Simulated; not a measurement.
# Thickness series of a HfB2/SiC/ZrB2 junction, part 2 of 6

How fast does the current through HfB2/SiC/ZrB2 fall with each added layer? The lower electrode is HfB2 AlB2(0001), the upper one ZrB2 AlB2(0001); the barrier is SiC zinc blende(111) (whole bilayers). In the first transport cell, after relaxation, the nearest pair of electrode and barrier is B–Si at 2.93 Å, along the normal, too long for a bond, at the lower face and B–Si at 2.77 Å, at a slant, too long for a bond, at the upper one. A gap without bonds adds to the barrier. All share a net of side 3.15 Å, which strains the lower electrode by +0.0 %, the upper one by -0.9 % and the barrier by +1.7 %, against typed lattice constants near PBE's. The first steps treat the bulk electrodes alone.

PBE DFT, plane waves, PAW files (the session's first sound run).

So far: Set-up; The strained electrode, electrode HfB2 AlB2(0001); The strained electrode, electrode ZrB2 AlB2(0001).

## Step 4: Relaxation

System of this step: HfB2/SiC/ZrB2. The cell holds 18 atoms: 2 Hf, 8 B, 3 C, 3 Si and 2 Zr. Cell: a = 3.150 Å, b = 3.150 Å, c = 34.417 Å, α = 90.0°, β = 90.0°, γ = 120.0°. Vacuum lies along c.

Tunnelling depends exponentially on distance, so the interfaces are relaxed first. A short slab in vacuum serves: only the barrier and the layers next to it are taken over, and later cells can add or drop layers in the barrier's middle. The dipole correction removes the field that unlike faces would set up across the vacuum.

input.yaml reads:

```yaml
crystal:
  lattice:
    - [3.15, 0.0, 0.0]
    - [-1.575, 2.7279800219, 0.0]
    - [0.0, 0.0, 34.4169591671]
  atoms:
    - { symbol: Hf, position: [0.0, 0.0, 0.2324435451] }
    - { symbol: B, position: [0.33333333, 0.66666667, 0.2831452934] }
    - { symbol: B, position: [0.66666667, 0.33333333, 0.2831452934] }
    - { symbol: Hf, position: [0.0, 0.0, 0.3338470416] }
    - { symbol: B, position: [0.33333333, 0.66666667, 0.3845487899] }
    - { symbol: B, position: [0.66666667, 0.33333333, 0.3845487899] }
    - { symbol: C, position: [0.0, 0.0, 0.4165097774] }
    - { symbol: Si, position: [0.33333333, 0.66666667, 0.4346590794] }
    - { symbol: C, position: [0.33333333, 0.66666667, 0.4891069854] }
    - { symbol: Si, position: [0.66666667, 0.33333333, 0.5072562874] }
    - { symbol: C, position: [0.66666667, 0.33333333, 0.5617041934] }
    - { symbol: Si, position: [0.0, 0.0, 0.5798534954] }
    - { symbol: B, position: [0.33333333, 0.66666667, 0.6118144828] }
    - { symbol: B, position: [0.66666667, 0.33333333, 0.6118144828] }
    - { symbol: Zr, position: [0.0, 0.0, 0.6637284735] }
    - { symbol: B, position: [0.33333333, 0.66666667, 0.7156424642] }
    - { symbol: B, position: [0.66666667, 0.33333333, 0.7156424642] }
    - { symbol: Zr, position: [0.0, 0.0, 0.7675564549] }
kpoints:
  mp_grid: { grid: [8, 8, 1] }
scf:
  occupations: { method: fermi_dirac, width: 0.1 }
  max_iter: 150
hamiltonian:
  xc: pbe
efield:
  axis: 3
  dipole_correction: true
relax:
  f_tol: 0.04
  max_steps: 60
output:
  forces: true
```

Started as:

```sh
$ dft run input.yaml --threads 4 --pin off --max-ram 10240MiB --backend cpu --events-out ev --progress --plain --runs-dir out
```

Numbers of over 12 decimals in the logs are rounded to 6 here.

Output:

```text
[...]
Crystal: 18 atoms, lattice volume = 295.750 Å³
Basis set: ecut = 420 eV, 5719 PW (Γ), exchange–correlation on 48×48×480 points (8 copies of the dense FFT grid, shifted against one another)
Bands: 80, of which v1, the nominal top of the filled ones, is band 62 counted from 1 (61 counted from 0)
Symmetry: 6 space group operations
[...]
k-points: 10 of 64 (time reversal used)
[...]
SCF iter   1: F=—  HF=-43714.260005 eV  |F-HF|=—  |Δ(HF+E_count)|=         —  Δρ=1.45e-2  dr2=5.93e1  ethr=1.77e-3  p=0.026 e·Å  D=1.57e-2 V/Å  ΔV_dip=-0.54 eV  dr2_dipole=7.52e1  V_vac-E_F(+/−)=5.01/5.56 eV  ⟨swp⟩=8.2  Hψ=4126  notcnv=0  defer=18
efield: sawtooth ramp at fractional position 0.9500 (placed from the atoms, in the widest stretch of the axis that holds none; the zero of the levels goes with the place), width 0.1000; the density the first Hamiltonian is built on has a dipole p = 0.026 e·Å; the dipole correction subtracts the counter field D = 1.57e-2 V/Å, which shifts the + side's vacuum level by -0.54 eV against the − side's; the planar-averaged density in the ramp window peaks in size at 2.0e-4 e/Å³
[...]
SCF iter   2: F=—  HF=-43713.778278 eV  |F-HF|=—  |Δ(HF+E_count)|=   4.82e-1  Δρ=4.50e-3  dr2=7.76e-1  ethr=1.77e-3  p=0.013 e·Å  D=7.74e-3 V/Å  ΔV_dip=-0.27 eV  dr2_dipole=6.84e-1  V_vac-E_F(+/−)=4.63/4.90 eV  ⟨swp⟩=3.1  Hψ=1176  notcnv=0  defer=29
[...]
SCF iter   7: F=-43713.747532 eV  HF=-43713.747541 eV  |F-HF|=8.48e-6  |Δ(HF+E_count)|=   9.58e-7  Δρ=2.78e-5  dr2=9.95e-6  ethr=3.23e-8  p=0.007 e·Å  D=4.07e-3 V/Å  ΔV_dip=-0.14 eV  dr2_dipole=2.09e-6  V_vac-E_F(+/−)=4.46/4.60 eV  ⟨swp⟩=5.3  Hψ=3100  notcnv=0
WARN: efield: at this solve's end the planar-averaged density reaches 1.31e-5 e/Å³ inside the ramp window [0.9209, 0.0791] (bound 1e-5 e/Å³); the window's nearer edge stands 5.28 Å from this solve's nearest atom along the axis. Its work functions, free energy, forces, stress, dipole, levels and responses can be off, and this figure does not tell by how much. A short vacuum, a low `basis.ecutwfc` or `basis.ecutrho_ratio` and negative occupations (`scf.occupations.method`) can put density there. See the manual's quickstart, § The vacuum guard
SCF 1 converged in 7 iterations: F = -43713.747532 eV  dr2 = 9.95e-6
[...]
relax step   1: F+E_penalty+E_count = -43713.74753237 eV  Δ(F+E_penalty+E_count) = +0.000e0 eV  max|allowed force component| = 7.894e0 eV/Å  Δτ_max = 0.0000 Å  (7 SCF iters, dr2 threshold 4.00e-5 eV, accepted)
[...]
SCF iter   1: F=—  HF=-43715.969611 eV  |F-HF|=—  |Δ(HF+E_count)|=         —  Δρ=1.55e-2  dr2=4.54e0  ethr=3.10e-3  p=0.007 e·Å  D=4.07e-3 V/Å  ΔV_dip=-0.14 eV  dr2_dipole=1.34e-1  V_vac-E_F(+/−)=4.50/4.64 eV  ⟨swp⟩=4.8  Hψ=2325  notcnv=0  defer=18
efield: sawtooth ramp at fractional position 0.9500 (handed on by an earlier solve), width 0.1000; the density the first Hamiltonian is built on has a dipole p = 0.007 e·Å; the dipole correction subtracts the counter field D = 4.07e-3 V/Å, which shifts the + side's vacuum level by -0.14 eV against the − side's; the planar-averaged density in the ramp window peaks in size at 1.4e-5 e/Å³
[...]
SCF iter   2: F=—  HF=-43715.825394 eV  |F-HF|=—  |Δ(HF+E_count)|=   1.44e-1  Δρ=1.25e-2  dr2=2.10e0  ethr=3.10e-3  p=0.011 e·Å  D=6.49e-3 V/Å  ΔV_dip=-0.22 eV  dr2_dipole=2.12e-2  V_vac-E_F(+/−)=4.37/4.60 eV  ⟨swp⟩=3.0  Hψ=1470  notcnv=0  defer=29
[...]
SCF iter   6: F=-43715.532396 eV  HF=-43715.532474 eV  |F-HF|=7.82e-5  |Δ(HF+E_count)|=   3.95e-5  Δρ=7.57e-5  dr2=5.79e-5  ethr=8.06e-8  p=0.008 e·Å  D=4.74e-3 V/Å  ΔV_dip=-0.16 eV  dr2_dipole=2.61e-5  V_vac-E_F(+/−)=4.48/4.64 eV  ⟨swp⟩=4.4  Hψ=3669  notcnv=0
[...]
SCF 2 converged in 6 iterations: F = -43715.532396 eV  dr2 = 5.79e-5
relax step   2: F+E_penalty+E_count = -43715.53239632 eV  Δ(F+E_penalty+E_count) = -1.785e0 eV  max|allowed force component| = 4.454e0 eV/Å  Δτ_max = 0.1953 Å  (6 SCF iters, dr2 threshold 1.00e-4 eV, accepted)
SCF iter   1: F=—  HF=-43718.002805 eV  |F-HF|=—  |Δ(HF+E_count)|=         —  Δρ=1.84e-2  dr2=5.37e0  ethr=3.10e-3  p=0.008 e·Å  D=4.74e-3 V/Å  ΔV_dip=-0.16 eV  dr2_dipole=1.87e0  V_vac-E_F(+/−)=4.61/4.77 eV  ⟨swp⟩=5.3  Hψ=2648  notcnv=0  defer=20
[...]
SCF iter   8: F=-43717.418642 eV  HF=-43717.418654 eV  |F-HF|=1.24e-5  |Δ(HF+E_count)|=   1.18e-5  Δρ=3.76e-5  dr2=1.42e-5  ethr=5.09e-8  p=0.009 e·Å  D=5.22e-3 V/Å  ΔV_dip=-0.18 eV  dr2_dipole=8.27e-7  V_vac-E_F(+/−)=4.51/4.69 eV  ⟨swp⟩=5.1  Hψ=2749  notcnv=0
[...]
SCF 3 converged in 8 iterations: F = -43717.418642 eV  dr2 = 1.42e-5
relax step   3: F+E_penalty+E_count = -43717.41864181 eV  Δ(F+E_penalty+E_count) = -1.886e0 eV  max|allowed force component| = 2.836e0 eV/Å  Δτ_max = 0.1947 Å  (8 SCF iters, dr2 threshold 1.00e-4 eV, accepted)
[... from here on, the SCF cycles and remarks between the steps are left out ...]
relax step   4: F+E_penalty+E_count = -43718.43173806 eV  Δ(F+E_penalty+E_count) = -1.013e0 eV  max|allowed force component| = 1.284e0 eV/Å  Δτ_max = 0.1948 Å  (7 SCF iters, dr2 threshold 1.00e-4 eV, accepted)
relax step   5: F+E_penalty+E_count = -43719.12507051 eV  Δ(F+E_penalty+E_count) = -6.933e-1 eV  max|allowed force component| = 1.101e0 eV/Å  Δτ_max = 0.2000 Å  (7 SCF iters, dr2 threshold 1.00e-4 eV, accepted)
relax step   6: F+E_penalty+E_count = -43719.77129916 eV  Δ(F+E_penalty+E_count) = -6.462e-1 eV  max|allowed force component| = 1.133e0 eV/Å  Δτ_max = 0.1947 Å  (7 SCF iters, dr2 threshold 1.00e-4 eV, accepted)
relax step   7: F+E_penalty+E_count = -43720.31285690 eV  Δ(F+E_penalty+E_count) = -5.416e-1 eV  max|allowed force component| = 1.045e0 eV/Å  Δτ_max = 0.2000 Å  (7 SCF iters, dr2 threshold 1.00e-4 eV, accepted)
relax step   8: F+E_penalty+E_count = -43720.65774489 eV  Δ(F+E_penalty+E_count) = -3.449e-1 eV  max|allowed force component| = 4.806e-1 eV/Å  Δτ_max = 0.2000 Å  (7 SCF iters, dr2 threshold 1.00e-4 eV, accepted)
relax step   9: F+E_penalty+E_count = -43720.81249304 eV  Δ(F+E_penalty+E_count) = -1.547e-1 eV  max|allowed force component| = 2.327e-1 eV/Å  Δτ_max = 0.2000 Å  (7 SCF iters, dr2 threshold 4.88e-5 eV, accepted)
relax step  10: F+E_penalty+E_count = -43720.79013774 eV  Δ(F+E_penalty+E_count) = +2.236e-2 eV  max|allowed force component| = 7.696e-1 eV/Å  Δτ_max = 0.1612 Å  (9 SCF iters, dr2 threshold 1.14e-5 eV, rejected (line search))
relax step  11: F+E_penalty+E_count = -43720.83540501 eV  Δ(F+E_penalty+E_count) = -2.291e-2 eV  max|allowed force component| = 1.539e-1 eV/Å  Δτ_max = 0.0781 Å  (10 SCF iters, accepted)
relax step  12: F+E_penalty+E_count = -43720.84487158 eV  Δ(F+E_penalty+E_count) = -9.467e-3 eV  max|allowed force component| = 3.819e-2 eV/Å  Δτ_max = 0.0622 Å  (7 SCF iters, dr2 threshold 5.55e-6 eV, accepted)
[...]
SCF iter   4: F=-43720.844875 eV  HF=-43720.844875 eV  |F-HF|=7.64e-8  |Δ(HF+E_count)|=   5.01e-9  Δρ=3.11e-6  dr2=9.12e-8  ethr=8.06e-11  p=0.004 e·Å  D=2.73e-3 V/Å  ΔV_dip=-0.09 eV  dr2_dipole=4.05e-11  V_vac-E_F(+/−)=4.54/4.63 eV  ⟨swp⟩=3.4  Hψ=3321  notcnv=0
[...]
SCF 13 converged in 4 iterations: F = -43720.844875 eV  dr2 = 9.12e-8
relax step  13: F+E_penalty+E_count = -43720.84487468 eV  Δ(F+E_penalty+E_count) = -3.101e-6 eV  max|allowed force component| = 3.830e-2 eV/Å  Δτ_max = 0.0000 Å  (4 SCF iters, accepted)
SCF converged after 4 iterations
Free energy (F): -43720.844875 eV
[...]
Internal energy: -43720.614528 eV  (E = F + TS)
E sigma→0 (E₀):  -43720.729701 eV
Entropy (-TS):   -0.230347 eV (-12.797 meV/atom)
Fermi energy:    7.765014 eV
Dipole field:    D = 0.002726 V/Å  (p = 0.004455 e·Å, saw-weighted, corrected)
Work function:   Φ+ = 4.5402 eV (in doubt: plateau slope 1.5e-2 eV/Å)   Φ− = 4.6341 eV (in doubt: plateau slope 1.5e-2 eV/Å)
Levels:          The Fermi level and band energies are counted from a zero that moves with the ramp; work functions are not
Vacuum region:   at the solve's end the planar-averaged density reaches 1.36e-4 e/Å³ inside the ramp window [0.9209, 0.0791] (bound 1e-5 e/Å³)
[...]
--- Forces (eV/Å), atoms counted from 1 ---
  atom   1  Hf     0.00000000     0.00000000    -0.02041986
  atom   2  B     -0.00000000     0.00000000    -0.00200496
  atom   3  B      0.00000000    -0.00000000     0.00830740
  atom   4  Hf    -0.00000000     0.00000000    -0.01681909
  atom   5  B     -0.00000000     0.00000000    -0.01752046
  atom   6  B      0.00000000    -0.00000000     0.01126060
  atom   7  C     -0.00000000     0.00000000     0.03829347
  atom   8  Si     0.00000000    -0.00000000    -0.02866243
  atom   9  C     -0.00000000     0.00000000    -0.01195075
  atom  10  Si     0.00000000    -0.00000000     0.01441589
  atom  11  C     -0.00000000     0.00000000    -0.01453621
  atom  12  Si     0.00000000    -0.00000000     0.03113120
  atom  13  B     -0.00000000     0.00000000    -0.00208609
  atom  14  B      0.00000000    -0.00000000     0.00364760
  atom  15  Zr     0.00000000    -0.00000000    -0.00695882
  atom  16  B     -0.00000000     0.00000000     0.00684706
  atom  17  B      0.00000000    -0.00000000     0.01776695
  atom  18  Zr     0.00000000    -0.00000000    -0.01081248
  max |Σ_I F_I| component: 1.01e-4 eV/Å
--- Relaxed structure (13 steps of the walk, 12 accepted, 0 SCFs on fresh bases) ---
  F+E_penalty+E_count = -43720.84487468 eV   max|allowed force component| = 3.830e-2 eV/Å
  atoms:
    - { symbol: Hf, position: [0, 0, 0.200266] }
    - { symbol: B, position: [0.333333, 0.666667, 0.249184] }
    - { symbol: B, position: [0.666667, 0.333333, 0.249160] }
    - { symbol: Hf, position: [0, 0, 0.300479] }
    - { symbol: B, position: [0.333333, 0.666667, 0.348434] }
    - { symbol: B, position: [0.666667, 0.333333, 0.348430] }
    - { symbol: C, position: [0, 0, 0.423357] }
    - { symbol: Si, position: [0.333333, 0.666667, 0.433523] }
    - { symbol: C, position: [0.333333, 0.666667, 0.491708] }
    - { symbol: Si, position: [0.666667, 0.333333, 0.508194] }
    - { symbol: C, position: [0.666667, 0.333333, 0.564651] }
    - { symbol: Si, position: [0, 0, 0.583405] }
    - { symbol: B, position: [0.333333, 0.666667, 0.643989] }
    - { symbol: B, position: [0.666667, 0.333333, 0.645485] }
    - { symbol: Zr, position: [0, 0, 0.695741] }
    - { symbol: B, position: [0.333333, 0.666667, 0.747311] }
    - { symbol: B, position: [0.666667, 0.333333, 0.747220] }
    - { symbol: Zr, position: [0, 0, 0.796431] }
```

Elapsed: 2.2 min, on 4 threads of Arm Neoverse N1, shared host; peak memory 0.93 GiB.

Relaxation path:

```tsv
step	energy less that of the first step (eV)	largest force component (eV/Å)
1	0.0000	7.8943
2	-1.7849	4.4539
3	-3.6711	2.8364
4	-4.6842	1.2838
5	-5.3775	1.1009
6	-6.0238	1.1335
7	-6.5653	1.0453
8	-6.9102	0.4806
9	-7.0650	0.2327
10	-7.0426	0.7696
11	-7.0879	0.1539
12	-7.0973	0.0382
13	-7.0973	0.0383
```

Relaxation step 10 was tried and not accepted.

The run keeps the 6 symmetry operations that it works with, so distortions that break them were not tested.

The atoms that moved most (Å):

```tsv
atom	dx	dy	dz	length
B6	0.000	0.000	-1.243	1.243
B5	0.000	0.000	-1.243	1.243
B3	0.000	0.000	-1.170	1.170
B2	0.000	0.000	-1.169	1.169
B14	0.000	0.000	1.159	1.159
Hf4	0.000	0.000	-1.148	1.148
Hf1	0.000	0.000	-1.107	1.107
B13	0.000	0.000	1.107	1.107
```

This step gave:

* free energy: -43720.8449 eV
* Fermi energy: 7.765 eV

The largest force component on a free atom ends at 0.038 eV/Å. At one or more of this run's solves the program warned of density in the dipole ramp over its bound, where dipole, forces and levels can be off.

(Continued in part 3 of 6.)

[Logs are printed without paths, hosts, clocks, repeated set-up lines and the standing remarks that a program may print on its own settings, such as how far it seeks lower states.]

[Hosts, paths, dates, database ids (printed as entryN), source tags and the programs' standing remarks are cut or masked in the printed files.]
